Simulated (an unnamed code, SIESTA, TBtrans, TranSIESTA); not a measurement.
# Green-function transport: two Ta(110) faces with their outer planes 4.4 Å apart, part 2 of 5

Which level of theory is enough for the transmission of two Ta(110) faces with their outer planes 4.4 Å apart? The current runs along the third cell vector; the first and last atoms are layers of the leads.

SIESTA 5.4.2, TranSIESTA 5.4.2, TBtrans 5.4.2 and the unnamed code; PBE, numerical atomic orbitals (DZP), PseudoDojo norm-conserving files converted to PSML; other levels are named step by step (the session's first sound run).

So far. Step 2 (One principal layer of the lead): SIESTA lists orbital radii in bohr. The longest on the lead's atoms, 6.78 bohr, is 3.59 Å, so two such orbitals overlap up to 7.17 Å; the nearest atoms of layers two apart are 11.85 Å apart. The projectors of the pseudopotentials let the Hamiltonian reach a little farther than the overlap. Step 3 (Self-consistent junction, 0 V, case PBE, DZP): The open region is not held to a fixed charge; it ends 6.4e-5 electron under neutrality, which is small.

### Step 4. Transmission at zero bias, case PBE, DZP

This step: PBE, numerical atomic orbitals (DZP), PseudoDojo norm-conserving files converted to PSML; open system by non-equilibrium Green functions (TBtrans 5.4.2).

T(E) comes from the Green function of the saved Hamiltonian with both leads attached, energy by energy.

Input file TBT.fdf:

```
TS.Voltage 0 eV
%block TBT.k
  16 0 0 0.0
  0 18 0 0.0
  0 0 1 0.0
%endblock TBT.k
%block TBT.Contour.line
  from -1.02 eV to 1.02 eV
  delta 0.04 eV
  method mid-rule
%endblock TBT.Contour.line
TBT.T.Bulk true
TBT.DOS.Gf true
TBT.T.Eig 0
TBT.Elecs.Eta 0.0001 eV
%include DEV.fdf
```

Run with:

```bash
$ OMP_NUM_THREADS=1 mpirun -n 4 tbtrans TBT.fdf > dzp.tbt0.out
```

Numbers of over 12 decimals in the logs are rounded to 6 here.

Log:

```text
[set-up: chosen lines alone; mixer, timer, moment and ruler lines and repeats of a warning are left out throughout]
                           *  WELCOME TO TBtrans  *
reinit: Reading from file TBT.fdf
reinit: System Label: DEV
tbt: Number of transport k-points = 146
tbt: Electronic temperature (reference)             =  300.0000 K
tbt: No applied bias
tbt:           >> Electrodes <<
tbt: >> Left
tbt:   Chemical shift                               =    0.000000 eV
tbt:   Electronic temperature                       =  300.000000 K
tbt:   Electrode self-energy imaginary Eta          =  0.1000E-03 eV
tbt: >> Right
tbt:   Chemical shift                               =    0.000000 eV
tbt:   Electronic temperature                       =  300.000000 K
tbt:   Electrode self-energy imaginary Eta          =  0.1000E-03 eV
ts:              >> TBtrans contour <<
 Left principal cell is perfect!
 Right principal cell is perfect!
Region (4): [A]-device
  [ 5 -- 8 ]
  [ 1 -- 4 ]
  [ 5 -- 7 ]
  [ 9 -- 12 ]
  [ 6 -- 8 ]
Region (3): [TRI] device region
tbt: Estimated file size of DEV.TBT.nc: 6.571 MB
[...]
Currents (ensure entire Fermi function window):
Left -> Right, V [V] / I [A]:  0.00000     V /  0.00000     A
Left -> Right, V [V] / P [W]:  0.00000     V /  0.00000     W
```

This step gave:

| Property | Result |
| --- | --- |
| transmission at the Fermi level | 0.3794 |
| open channels of the lead | 1.800 |
| conductance | 0.3758 G₀ |
| conductance per area | 3.74e14 S/m² |

One spin. Transmission against energy, zero at the Fermi level:

```csv
energy (eV),transmission
-1.000,0.284
-0.920,0.287
-0.800,0.285
-0.720,0.300
-0.600,0.315
-0.520,0.306
-0.440,0.328
-0.320,0.400
-0.240,0.405
-0.160,0.423
-0.080,0.426
-0.040,0.394
0.000,0.379
0.040,0.353
0.160,0.301
0.240,0.299
0.320,0.270
0.440,0.232
0.520,0.209
0.600,0.178
0.720,0.132
0.800,0.0984
0.920,0.0690
1.000,0.0797
```

At the mean Fermi level; k in fractions of b1, b2. Transmission by k, the first 40 of 146 rows:

```csv
k1,k2,weight,t
-0.4375,2.00e-17,0.006944,0.388
-0.375,-3.50e-17,0.006944,0.8231
-0.3125,2.59e-19,0.006944,9.96e-9
-0.25,2.07e-19,0.006944,1.05e-7
-0.1875,-1.75e-17,0.006944,0.4119
-0.125,1.04e-19,0.006944,0.6442
-0.0625,5.19e-20,0.006944,0.5716
0,0,0.003472,0.4935
0.5,-4.15e-19,0.003472,0.3009
-0.4375,0.05556,0.006944,0.2957
-0.375,0.05556,0.006944,0.524
-0.3125,0.05556,0.006944,0.9864
-0.25,0.05556,0.006944,6.71e-10
-0.1875,0.05556,0.006944,0.06116
-0.125,0.05556,0.006944,0.2085
-0.0625,0.05556,0.006944,0.4777
0,0.05556,0.006944,0.4565
0.0625,0.05556,0.006944,0.5759
0.125,0.05556,0.006944,0.6719
0.1875,0.05556,0.006944,0.7223
0.25,0.05556,0.006944,0.3283
0.3125,0.05556,0.006944,4.58e-7
0.375,0.05556,0.006944,0.1768
0.4375,0.05556,0.006944,0.6276
0.5,0.05556,0.006944,0.3559
-0.4375,0.1111,0.006944,0.273
-0.375,0.1111,0.006944,0.3864
-0.3125,0.1111,0.006944,0.7962
-0.25,0.1111,0.006944,9.14e-10
-0.1875,0.1111,0.006944,4.53e-6
-0.125,0.1111,0.006944,0.5124
-0.0625,0.1111,0.006944,0.0153
0,0.1111,0.006944,0.2582
0.0625,0.1111,0.006944,0.5041
0.125,0.1111,0.006944,0.6606
0.1875,0.1111,0.006944,0.7365
0.25,0.1111,0.006944,0.7192
0.3125,0.1111,0.006944,1.001
0.375,0.1111,0.006944,0.06347
0.4375,0.1111,0.006944,0.753
```

Mulliken DOS an atom, one spin over height of the atomic layer and energy from the Fermi level.

Ten even steps from '0' (0.111 states/eV) to '9' (0.850 states/eV), each cell a mean:
```
2662
0110
0220
0220
1441
2442
3553
4664
4774
4774
5885
6886
7997
7997
8998
7887
7997
5885
6886
7997
6996
6886
```
Columns: height of the atomic layer (Å) from 10.6 to 19.7 (not evenly spaced); rows upwards: energy from the Fermi level (eV) from -1 to 1.

One spin. The open channels of the lead by energy, zero at the Fermi level:

energy (eV), open channels of the lead and a bar from the least value:
```
   -1.000       1.39 ################
   -0.920       1.43 #################
   -0.800       1.50 ##################
   -0.720       1.53 ###################
   -0.600       1.47 ##################
   -0.520       1.49 ##################
   -0.440       1.63 #####################
   -0.320       2.08 ##############################
   -0.240       2.05 #############################
   -0.160       1.95 ###########################
   -0.040       1.85 #########################
    0.000       1.80 ########################
    0.040       1.72 #######################
    0.160       1.53 ###################
    0.240       1.41 #################
    0.320       1.30 ##############
    0.440       1.19 ############
    0.520       1.09 ##########
    0.600       1.04 #########
    0.720       0.74 ###
    0.800       0.63 #
    0.920       0.58 
    1.000       0.60
```

One spin; device region. Table of density of states, device by energy, zero at the Fermi level; read off at these points:

```csv
energy (eV),"density of states, device (states/eV)"
-1.000,2.32
-0.960,3.07
-0.920,2.41
-0.880,2.79
-0.840,3.12
-0.800,3.06
-0.720,2.74
-0.640,2.55
-0.600,2.46
-0.520,2.79
-0.480,3.38
-0.440,2.72
-0.360,2.78
-0.320,3.25
-0.240,2.86
-0.160,3.06
-0.120,2.94
-0.040,2.68
0.000,2.57
0.040,2.43
0.120,2.43
0.160,2.22
0.240,2.28
0.320,2.27
0.360,1.80
0.440,1.74
0.520,1.43
0.600,1.59
0.640,1.11
0.720,0.770
0.800,0.752
0.880,0.667
0.920,0.528
0.960,3.13
1.000,1.01
```

The conductance is 0.376 G0. By hand: With G0 = 2e²/h = 77.48 µS, G = 0.376 × 77.48 µS = 29.1 µS, a resistance of 34.3 kΩ a cell. Per area that is a resistance of 0.00268 Ω µm², or 2.11 fΩ m² once the contact resistance of the lead's 1.789 channels (thermal mean) is taken off.

### Step 5. The same cell by plane waves

This step: PBE, plane waves with PAW; transmission by layers (unnamed code).

Plane waves have no basis tied to the atoms, so this run checks the orbital bases from outside. It uses PAW potentials and a periodic cell whose end atoms stand for the leads. Level: PBE, plane waves with PAW; transmission by layers.

Input file input.yaml:

```yaml
crystal:
  lattice:
    - [3.32, 0.0, 0.0]
    - [1.66, 2.3475945135, 0.0]
    - [0.0, 0.0, 30.2235396489]
  atoms:
    - { symbol: Ta, position: [0.0, 0.0, 0.0388371869] }
    - { symbol: Ta, position: [0.5, 0.0, 0.1165115606] }
    - { symbol: Ta, position: [0.0, 0.0, 0.1941859343] }
    - { symbol: Ta, position: [0.5, 0.0, 0.271860308] }
    - { symbol: Ta, position: [0.0, 0.0, 0.3495346817] }
    - { symbol: Ta, position: [0.5, 0.0, 0.4272090554] }
    - { symbol: Ta, position: [0.0, 0.0, 0.5727909446] }
    - { symbol: Ta, position: [0.5, 0.0, 0.6504653183] }
    - { symbol: Ta, position: [0.0, 0.0, 0.728139692] }
    - { symbol: Ta, position: [0.5, 0.0, 0.8058140657] }
    - { symbol: Ta, position: [0.0, 0.0, 0.8834884394] }
    - { symbol: Ta, position: [0.5, 0.0, 0.9611628131] }
kpoints:
  mp_grid: { grid: [8, 10, 1] }
hamiltonian:
  xc: pbe
scf:
  occupations: { method: fermi_dirac, width: 0.05 }
output:
  transmission: { leads: [[0, 2]], e_range: [-1.0, 1.0], de: 0.04, kmesh: [16, 18] }
  write_potential: true
  write_density: true
  volumetric_format: npy
```

Run with:

```bash
$ dft run input.yaml --threads 4 --pin off --max-ram 8192MiB --backend cpu --events-out ev --progress --plain --runs-dir out
```

Log:

```text
Warning: crystal.symmetry: narrowed to the stabiliser of the k-point mesh — unitary ops 8 → 4; excluded 4 operations that carry a point of the 8×10×1 mesh (shift [0, 0, 0]) off the mesh (the run samples exactly the mesh kpoints.mp_grid names, as under crystal.symmetry.detect: false, and its converged state has the mesh's symmetry, not the crystal's; ε∞, the Born charges and the force constants of a linear response (`dielectric:` by the response, `phonons.method: dfpt`) are averaged over those of the crystal's operations that the state keeps within a tolerance, where `mesh_tensors`, `unaveraged_element` or `gamma_mean_max_change_ev_ang2` stands beside them; [rest of the remark cut]
Engine: dft, aarch64-unknown-linux-gnu
Pseudopotentials: kind: paw
Pseudopotential: Ta, paw, valence charge 13, recommended cutoff 420 eV (normal), Ta.paw
Functional definition: PBE
  parameter kappa = 0.804
  parameter beta = 0.066725
  exchange = pbe_x(kappa = kappa, mu = beta*pi^2/3)
  correlation = pbe_c(beta = beta)
Crystal: 12 atoms, lattice volume = 235.563 Å³
Basis set: ecut = 420 eV, 4591 PW (Γ)
Bands: 94, of which v1, the nominal top of the filled ones, is band 78 counted from 1 (77 counted from 0)
Symmetry: 4 space group operations
k-points: 42 of 80
Non-local potential: Ta, projectors of the file, l = 0: 3, l = 1: 2, l = 2: 2, l = 3: 1
PAW form: soft (Blöchl's): semilocal exchange-correlation on the pseudo side does not see the compensation charge
PAW one-centre angular grid: Ta, 590 points (default); XC on 64 Gauss nodes
Initial density: superposition of atomic densities (neutral atoms: chi_scale 0, normalization atom), corrected by the library's trained network
Initial wavefunctions: pseudopotential atomic-orbital guess
Functional: x = pbe(κ = 0.804, μ = 0.219515), c = pbe(β = 0.066725)
SCF iter   1: F=—  HF=-119185.513142 eV  |F-HF|=—  |Δ(HF+E_count)|=         —  Δρ=1.71e-2  dr2=8.98e1  ethr=1.77e-3  ⟨swp⟩=6.7  Hψ=15938  notcnv=0  defer=49
preconditioner: auto → Kerker (q_TF=auto, 2.547 Å⁻¹)  [metal: Δε(μ)=0.007 eV  Ē_g=4.033 eV  σ=0.050 eV  W_gap=0.03  n_scr=68 (ndim 8)  ℏωp=18.7 eV  f_vac=0.008  D(μ)=14.40/eV (n_scr^D=160)]
SCF iter   2: F=—  HF=-119185.184310 eV  |F-HF|=—  |Δ(HF+E_count)|=   3.29e-1  Δρ=8.03e-3  dr2=2.19e1  ethr=1.77e-3  ⟨swp⟩=1.0  Hψ=4580  notcnv=0  defer=54
SCF iter   3: F=—  HF=-119185.085131 eV  |F-HF|=—  |Δ(HF+E_count)|=   9.92e-2  Δρ=2.04e-3  dr2=5.32e-2  ethr=1.77e-3  ⟨swp⟩=1.3  Hψ=3756  notcnv=0  defer=54
SCF iter   4: F=—  HF=-119185.083751 eV  |F-HF|=—  |Δ(HF+E_count)|=   1.38e-3  Δρ=6.36e-4  dr2=9.61e-2  ethr=3.41e-5  ⟨swp⟩=2.4  Hψ=4140  notcnv=0  defer=152
SCF iter   5: F=—  HF=-119185.083023 eV  |F-HF|=—  |Δ(HF+E_count)|=   7.28e-4  Δρ=2.71e-4  dr2=2.90e-3  ethr=3.41e-5  ⟨swp⟩=1.1  Hψ=3812  notcnv=0  defer=150
SCF iter   6: F=—  HF=-119185.082860 eV  |F-HF|=—  |Δ(HF+E_count)|=   1.63e-4  Δρ=1.13e-4  dr2=1.07e-3  ethr=1.86e-6  ⟨swp⟩=2.0  Hψ=4382  notcnv=0  defer=150
SCF iter   7: F=—  HF=-119185.082856 eV  |F-HF|=—  |Δ(HF+E_count)|=   4.52e-6  Δρ=3.97e-5  dr2=9.18e-5  ethr=6.89e-7  ⟨swp⟩=1.0  Hψ=3747  notcnv=0  defer=150
SCF iter   8: F=—  HF=-119185.082816 eV  |F-HF|=—  |Δ(HF+E_count)|=   4.02e-5  Δρ=7.36e-6  dr2=1.82e-6  ethr=5.88e-8  ⟨swp⟩=1.6  Hψ=4117  notcnv=0  defer=196
SCF iter   9: F=-119185.082816 eV  HF=-119185.082816 eV  |F-HF|=8.59e-8  |Δ(HF+E_count)|=   5.56e-8  Δρ=1.46e-6  dr2=9.25e-8  ethr=6.41e-11  ⟨swp⟩=13.4  Hψ=13864  notcnv=0
SCF 1 converged in 9 iterations: F = -119185.082816 eV  dr2 = 9.25e-8
  greatest PAW one-centre occupation: 0.999 electrons in one spin orbital (limit 2), on the Ta atom at site 9 (counted from 0), in its partial waves of l = 0
transmission: 730 of 7300 steps passed
transmission: 1460 of 7300 steps passed
[...]
transmission: 7300 of 7300 steps passed
SCF converged after 9 iterations
Free energy (F): -119185.082816 eV
Harris-Foulkes:  -119185.082816 eV  (|F-HF|=8.59e-8)
Internal energy: -119184.948562 eV  (E = F + TS)
E sigma→0 (E₀):  -119185.015689 eV
Entropy (-TS):   -0.134253 eV (-11.188 meV/atom)
Fermi energy:    16.894161 eV
--- Per-component energies (eV) ---
  E_band       = -1524.062703
  E_kinetic    = 4379.456618
  E_local      = -13648.664375  (includes V_loc(G=0)·N_el)
  E_nonlocal   = 176.291548
  E_hartree    = 5681.863443
  E_xc         = -2615.958257
  E_vxc        = -2441.176861  (∫ρ·V_xc dr)
  E_paw        = -100758.131568  (= ΣΔE_a)
  E_vpaw       = -1353.727593  (= ΣTr[D̂ρ^β])
  E_aug_tail   = 0.001619  (compensation charges beyond the density's cutoff)
  E_ewald      = -12399.807590
  E_smearing   = -0.134253  (= −TS)
  E_closure    = -0.000000  (closes the sum)
  Σ components = -119185.082816   (vs F -119185.082816, Δ=0.00e0)
--- Band table (eV; the first three rows and the last of 42) ---
  k-point 0: bands = [... 74 lower, 17.2232, 17.2617, 17.3922, 17.4325, 17.4646, 17.5430, 17.5729, 17.6061, ... 12 higher]
  k-point 1: bands = [... 74 lower, 17.1358, 17.2991, 17.3044, 17.3587, 17.4022, 17.4608, 17.4749, 17.5214, ... 12 higher]
  k-point 2: bands = [... 74 lower, 17.1656, 17.1867, 17.2359, 17.3002, 17.3020, 17.4257, 17.4645, 17.4701, ... 12 higher]
  k-point 41: bands = [... 74 lower, 16.6849, 16.6849, 17.0130, 17.0130, 17.6559, 17.6559, 17.9678, 17.9678, ... 12 higher]
--- Transmission ---
  basis      : 67 plane waves across, 50 finite elements along
  points     : 146, standing for a mesh of 16 x 18
  energies   : 51 from -1.000000 to 1.000000 eV about the Fermi level, 0.040000 eV apart; the leads are filled to 0.000000 eV, and channels, transmission and decay are at 0.000000 eV
  crystal 0  : Ta2, at the sites [0, 2], period 4.6952 Å, over 28.17 Å; its Hamiltonian steps by up to 6.8 meV
    offset         : up to 0.0000 Å between an atom of the period and one for which it stands
    channels       : 1.788194e0 a spin
    conductance    : none, the energies end too early or step too widely for 300 K: set another output.transmission.e_range or a lower de, or, where they end at an eighth of basis.ecutwfc, a higher one
    slowest decay  : 0.0232 /Å at (-0.2500, 0.1667)
  junction   : crystal 0 to crystal 0, 0.70 to 26.23 Å
    transmission   : 3.781516e-1 a spin
    conductance    : none, the energies end too early or step too widely for 300 K: set another output.transmission.e_range or a lower de, or, where they end at an eighth of basis.ecutwfc, a higher one
```

Wall time 4.2 min (4 threads); peak memory 1.1 GiB; 12 min of CPU time.

This step gave:

```yaml
free_energy: -119185.0828 eV
transmission_at_the_fermi_level: 0.3782
```

One spin. Table of transmission by energy, zero at the Fermi level:

energy (eV), transmission and a bar from the least value:
```
   -1.000      0.282 ##################
   -0.960      0.300 ####################
   -0.880      0.275 ##################
   -0.840      0.272 ##################
   -0.800      0.285 ###################
   -0.720      0.294 ####################
   -0.680      0.293 ###################
   -0.640      0.294 ####################
   -0.560      0.307 #####################
   -0.520      0.308 #####################
   -0.440      0.328 #######################
   -0.400      0.360 #########################
   -0.360      0.368 ##########################
   -0.280      0.410 ##############################
   -0.240      0.406 #############################
   -0.200      0.413 ##############################
   -0.120      0.413 ##############################
   -0.080      0.412 ##############################
   -0.040      0.394 ############################
    0.000      0.378 ###########################
    0.040      0.353 #########################
    0.080      0.320 ######################
    0.120      0.299 ####################
    0.200      0.312 #####################
    0.240      0.301 ####################
    0.280      0.294 ###################
    0.360      0.264 #################
    0.400      0.250 ################
    0.440      0.239 ###############
    0.520      0.205 ############
    0.560      0.189 ##########
    0.640      0.147 #######
    0.680      0.133 #####
    0.720      0.111 ###
    0.800      0.098 ##
    0.840      0.080 #
    0.880      0.073 
    0.960      0.081 #
    1.000      0.078
```

One spin. The open channels of the lead by energy, zero at the Fermi level:

energy (eV), open channels of the lead and a bar from the least value:
```
   -1.000       1.41 #################
   -0.960       1.48 ##################
   -0.880       1.48 ##################
   -0.840       1.50 ##################
   -0.800       1.53 ###################
   -0.720       1.52 ###################
   -0.680       1.50 ##################
   -0.640       1.48 ##################
   -0.560       1.44 #################
   -0.520       1.50 ##################
   -0.440       1.64 #####################
   -0.400       1.80 ########################
   -0.360       1.84 #########################
   -0.280       2.09 ##############################
   -0.240       2.01 ############################
   -0.200       1.99 ############################
   -0.120       1.89 ##########################
   -0.080       1.86 #########################
   -0.040       1.84 #########################
    0.000       1.79 ########################
    0.040       1.69 ######################
    0.080       1.66 ######################
    0.120       1.59 ####################
    0.200       1.41 #################
    0.240       1.39 ################
    0.280       1.33 ###############
    0.360       1.25 #############
    0.400       1.26 ##############
    0.440       1.19 ############
    0.520       1.09 ##########
    0.560       1.05 ##########
    0.640       0.89 #######
    0.680       0.82 #####
    0.720       0.67 ##
    0.800       0.61 #
    0.840       0.59 #
    0.880       0.56 
    0.960       0.60 #
    1.000       0.58 #
```

The transmission at the Fermi level is 0.378.

At the Fermi level the transmission is 0.378.

[end of part 2 of 5]

[Logs are printed without paths, hosts, clocks, repeated set-up lines and the standing remarks that a program may print on its own settings, such as how far it seeks lower states.]

[Hosts, paths, dates, database ids (printed as entryN), source tags and the programs' standing remarks are cut or masked in the printed files.]

[The hand estimate by Mott's formula is printed only where it lies within 25 % of the full integral.]
